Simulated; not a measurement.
# Lattice dynamics of BP (model cell, started as NiAs type), part 2 of 2

The cell of BP (model cell, started as NiAs type) is at rest. What are its phonons? After the zone centre comes a 3×3×2 q mesh on a 15×15×8 k mesh.

DFT PBE, scalar-relativistic, plane waves, PAW; PAW set soft_1.

So far. Step 2 (Zone-centre response): Before it was imposed, the acoustic sum rule was missed by 8.6e-6 eV/Å². Small misses are needed for a sound result but don't prove that mesh and cutoff are converged. The lowest optical mode is imaginary, 441.0i cm⁻¹, so the energy falls along it.

The structure was built from a prototype and need not be the compound's stable phase.

## (3) Response at finite wavevector (continued)

Interpolated from a 3×3×2 q mesh. Phonon branches along the path, in cm⁻¹:

| point | branch 1 | branch 2 | branch 3 | branch 4 | branch 9 | branch 10 | branch 11 | branch 12 |
| --- | --- | --- | --- | --- | --- | --- | --- | --- |
| Γ | -441 | -323 | -323 | 0 | 271 | 271 | 278 | 392 |
| halfway | -397 | -189 | 90 | 119 | 322 | 324 | 364 | 409 |
| M | -363 | 74 | 141 | 163 | 352 | 375 | 421 | 489 |
| halfway | -382 | 56 | 148 | 182 | 349 | 367 | 403 | 450 |
| K | -399 | 121 | 121 | 151 | 352 | 365 | 365 | 365 |
| halfway | -391 | -96 | 96 | 132 | 312 | 318 | 372 | 421 |
| Γ | -441 | -323 | -323 | 0 | 271 | 271 | 278 | 392 |
| halfway | -387 | -264 | -264 | 23 | 215 | 277 | 277 | 365 |
| A | -220 | -220 | -129 | -129 | 260 | 260 | 285 | 285 |
| halfway | -203 | -203 | 107 | 107 | 257 | 257 | 351 | 351 |
| L | -188 | -188 | 73 | 73 | 355 | 355 | 407 | 407 |
| halfway | -178 | -178 | 82 | 82 | 346 | 346 | 412 | 412 |
| H | -169 | -169 | 89 | 89 | 342 | 342 | 418 | 418 |
| halfway | -199 | -199 | 91 | 91 | 276 | 276 | 358 | 358 |
| A | -220 | -220 | -129 | -129 | 260 | 260 | 285 | 285 |
| jump to L | -188 | -188 | 73 | 73 | 355 | 355 | 407 | 407 |
| halfway | -323 | 38 | 163 | 169 | 353 | 364 | 408 | 455 |
| M | -363 | 74 | 141 | 163 | 352 | 375 | 421 | 489 |
| jump to H | -169 | -169 | 89 | 89 | 342 | 342 | 418 | 418 |
| halfway | -338 | 103 | 103 | 122 | 339 | 343 | 398 | 398 |
| K | -399 | 121 | 121 | 151 | 352 | 365 | 365 | 365 |

Tetrahedra on a 24×24×12 mesh, mean over bins of 10 cm-1. Interpolated from a 3×3×2 q mesh. Phonon density of states against wavenumber; read off at these points:

wavenumber (cm⁻¹), phonon density of states (1/cm⁻¹/cell) and a bar:
```
     -445     0.0000 
     -415     0.0017 #
     -395     0.0038 ###
     -365     0.0099 #######
     -345     0.0059 ####
     -315     0.0046 ###
     -295     0.0046 ###
     -265     0.0044 ###
     -245     0.0043 ###
     -215     0.0044 ###
     -195     0.0043 ###
     -165     0.0041 ###
     -145     0.0040 ###
     -115     0.0037 ###
      -85     0.0028 ##
      -65     0.0026 ##
      -35     0.0024 ##
      -15     0.0025 ##
       15     0.0030 ##
       35     0.0085 ######
       55     0.0202 ##############
       65     0.0189 #############
       85     0.0182 ############
      115     0.0152 ##########
      135     0.0218 ###############
      145     0.0275 ##################
      165     0.0192 #############
      195     0.0262 ##################
      215     0.0302 ####################
      245     0.0322 ######################
      265     0.0259 #################
      295     0.0305 #####################
      315     0.0446 ##############################
      345     0.0351 ########################
      365     0.0296 ####################
      395     0.0196 #############
      405     0.0250 #################
      415     0.0209 ##############
      445     0.0058 ####
      465     0.0032 ##
      495     0.0000
```

The partial phonon density of states has structure finer than the step of the table below, so its rows give means over 50 cm⁻¹, whole bins alone (the curve runs from -451 to 513 cm⁻¹). Peaks (cm⁻¹: height): B -366.1: 0.00872, -323.6: 0.0066, -281.2: 0.00651, -220.5: 0.00631, -159.9: 0.00693, 313.1: 0.0222, 404.1: 0.0214; P 58.4: 0.0183, 143.3: 0.0169, 240.3: 0.0202, 349.5: 0.0232.

Phonopy on the run's constants, 21x21x11 mesh, Gaussian sigma 6.9 cm-1. Interpolated from a 3×3×2 q mesh. The partial phonon density of states by wavenumber; means over each step; values in 1/cm⁻¹/cell:

```csv
wavenumber (cm⁻¹),B,P
-400,0.00370,6.2e-4
-350,0.00631,5.7e-4
-300,0.00451,3.6e-4
-250,0.00388,3.1e-4
-200,0.00321,2.8e-4
-150,0.00461,7.1e-4
-100,0.00212,6.1e-4
-50,0.00189,0.00101
0,5.1e-4,0.00150
50,0.00245,0.0118
100,0.00476,0.0127
150,0.00625,0.0148
200,0.00886,0.0177
250,0.0108,0.0180
300,0.0179,0.0167
350,0.0142,0.0187
400,0.0179,0.00321
450,0.00544,4.1e-4
```

Symmetry leaves 6 wavevectors to solve. The lowest mode among them, the acoustic zeros apart, lies at Γ and is imaginary, 441.0i cm⁻¹, so the energy falls along it.

## (4) Another isotope

An isotope changes the mass and not the force constants, so no new electronic calculation is needed; the shifts show which modes move this element.

The same force constants with the mass of B changed from 10.810 to 10.013 u (phonopy, no LO-TO term). Both lists are sorted by frequency; levels can cross, so a row need not hold one and the same mode. Modes under 3 cm⁻¹ are left out. Isotope shifts, by row, the first 40 of 45 rows:

```csv
q,rank,natural mass (cm⁻¹),changed mass (cm⁻¹)
0 0 0,1,-441,-453.8
0 0 0,2,-322.9,-335.4
0 0 0,3,-322.9,-335.4
0 0 0,7,187.1,187.1
0 0 0,8,187.1,187.1
0 0 0,9,271,278.9
0 0 0,10,271,278.9
0 0 0,11,277.9,288.7
0 0 0,12,391.9,391.9
0 0 -0.5,1,-220.2,-226.8
0 0 -0.5,2,-220.2,-226.8
0 0 -0.5,3,-129,-132.3
0 0 -0.5,4,-129,-132.3
0 0 -0.5,5,-129,-132.3
0 0 -0.5,6,-129,-132.3
0 0 -0.5,7,260.4,263.9
0 0 -0.5,8,260.4,263.9
0 0 -0.5,9,260.4,263.9
0 0 -0.5,10,260.4,263.9
0 0 -0.5,11,285.4,287.9
0 0 -0.5,12,285.4,287.9
0 0.3333 0,1,-378,-390.9
0 0.3333 0,2,-61.42,-63.82
0 0.3333 0,3,82.16,82.53
0 0.3333 0,4,131.8,131.9
0 0.3333 0,5,193.5,196.1
0 0.3333 0,6,194.1,196.5
0 0.3333 0,7,256.7,258.4
0 0.3333 0,8,294.6,296.4
0 0.3333 0,9,328.4,336.5
0 0.3333 0,10,340.4,351.3
0 0.3333 0,11,381.4,389.7
0 0.3333 0,12,453.5,470.5
0 0.3333 -0.5,1,-197.7,-204.8
0 0.3333 -0.5,2,-197.7,-204.8
0 0.3333 -0.5,3,78.5,78.57
0 0.3333 -0.5,4,78.5,78.57
0 0.3333 -0.5,5,172.6,175.8
0 0.3333 -0.5,6,172.6,175.8
0 0.3333 -0.5,7,261.3,266.6
```

A mode of this element alone would shift by +3.90 %. The highest zone-centre frequency without the field goes from 391.9 to 391.9 cm⁻¹ (+0.0 %).

## (5) Outcome

```
space group (within 0.01 Å)                             : P6_3/mmc
volume per atom                                         : 10.3 Å³
electronic character                                    : no gap on this mesh
highest optical mode at the zone centre (no LO-TO term) : 392 cm⁻¹
lowest optical zone-centre mode                         : -441 cm⁻¹
lowest mode on the q mesh (acoustic modes at Γ apart)   : -441 cm⁻¹
highest frequency on the path or at a solved wavevector : 489 cm⁻¹
imaginary modes on the 3×3×2 q mesh                     : yes
```

**Reading.** Modes are clearly imaginary (beyond 10i cm⁻¹) at 6 of the 6 irreducible wavevectors, most at Γ (441.0i cm⁻¹), so this structure is not a minimum of the energy. The optical modes at Γ span -441 to 392 cm⁻¹ (negative means imaginary). The highest mode in this list at Γ, 391.9 cm⁻¹, is mostly motion of P (100 % of the kinetic energy). With no gap, or one that is small against the smearing, the frequencies hang on the k mesh and the smearing, most of all near Kohn anomalies. A phonon run warned that its eigensolver left some bands unconverged in a pass. The starting cell was built on a prototype and not taken from a measurement, so the phase need not exist. These are harmonic frequencies at zero temperature: anharmonic shifts, linewidths and thermal expansion are left out.

Run time: 2.8 min on 4 threads of Arm Neoverse V1, shared host (DFPT phonons, PBE, BP, 4 atoms, k-mesh 15×15×8, cutoff 420 eV, q-mesh 3×3×2).

[Logs are printed without paths, hosts, clocks, repeated set-up lines and the standing remarks that a program may print on its own settings, such as how far it seeks lower states.]

[Hosts, paths, dates, database ids (printed as entryN), source tags and the programs' standing remarks are cut or masked in the printed files.]
